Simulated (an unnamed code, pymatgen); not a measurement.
**What cell gives these lines?**

A single-phase powder gives the lines below with neutrons of λ = 1.494 Å. Its formula is TiMn. Its calculated density is 6.03 g/cm³.

The pattern is calculated, not measured: kinematic powder neutron diffraction, constant wavelength, bound coherent scattering lengths of natural elements, Lorentz factor 1/(sin² θ cos θ), nuclear scattering alone (pymatgen; no thermal factor). In this Laue class inequivalent planes fall at the same angle; a line is named by one strong member, which may differ between radiations. Listed are lines of intensity 1 or more between 5° and 85°.

| 2θ (°) | I |
| --- | --- |
| 31.016 | 6.5 |
| 35.966 | 12.1 |
| 40.385 | 100.0 |
| 44.434 | 55.5 |
| 51.776 | 1.5 |
| 55.174 | 13.7 |
| 61.591 | 17.0 |
| 67.639 | 4.5 |
| 70.562 | 79.1 |
| 76.263 | 18.4 |
| 79.058 | 17.5 |
| 81.827 | 10.8 |
| 84.577 | 32.1 |

**Task.** Index the lines, give the cell and say what the absences tell of the space group.

Take 1/d² = (2 sin θ/λ)² for each line. The values are whole multiples N of one number, 0.042704 Å⁻², so the metric is cubic with N = h² + k² + l².

```
2θ (°)  1/d² (Å⁻²)   N       hkl  a = d√N (Å)
31.016     0.12811   3       111       4.8391
35.966     0.17082   4       200       4.8391
40.385     0.21352   5       210       4.8391
44.434     0.25622   6       211       4.8392
51.776     0.34163   8       220       4.8391
55.174     0.38433   9  221, 300       4.8392
61.591     0.46974  11       311       4.8391
67.639     0.55515  13       302       4.8391
70.562     0.59785  14       312       4.8391
76.263     0.68326  16       400       4.8391
79.058     0.72596  17  410, 322       4.8391
81.827     0.76866  18  411, 330       4.8392
84.577     0.81136  19       331       4.8392
```

Cell: a = 4.8391 Å; volume 113.3 Å³.

In the true structure no condition holds for general hkl: the lattice is primitive. Further conditions: h00: h=2n (conditions on zones mark glide planes, those on rows screw axes). Absences alone leave P2_13 and P4_232; intensities must choose among them. The listed lines don't settle it: they also obey conditions that the true group lacks (for one, 0kl: k=2n), since the lines that break them are weak, overlapped or out of range. Groups such as Pa-3, each with conditions of its own, can't be excluded from this list.

Z = ρV/(1.6605 M) = 6.03 × 113.3/(1.6605 × 102.81) = 4.00, so Z = 4.

Structure used (TiMn, P2_13 (no. 198)):

| site | atom | x | y | z |
| --- | --- | --- | --- | --- |
| 4a | Mn | 0.1508 | 0.1508 | 0.1508 |
| 4a | Ti | 0.8451 | 0.8451 | 0.8451 |

The structure is made up (other elements in a known structure type) and was relaxed with DFT (PBE) in that symmetry; it need not be stable.

Wall times of the underlying runs (TiMn), all on 4 threads of Intel Xeon 6975P-C (Granite Rapids), shared host:

| program | run | level | atoms | k-mesh | cutoff | wall time |
| --- | --- | --- | --- | --- | --- | --- |
| pymatgen | neutron powder pattern | – | – | – | – | 1 s |
| unnamed code | cell relaxation | PBE, spin-polarised | 8 | 6×6×6 | 420 eV | 33 s |

[Logs are printed without paths, hosts, clocks, repeated set-up lines and the standing remarks that a program may print on its own settings, such as how far it seeks lower states.]

[A formula made up here can match a known compound.]
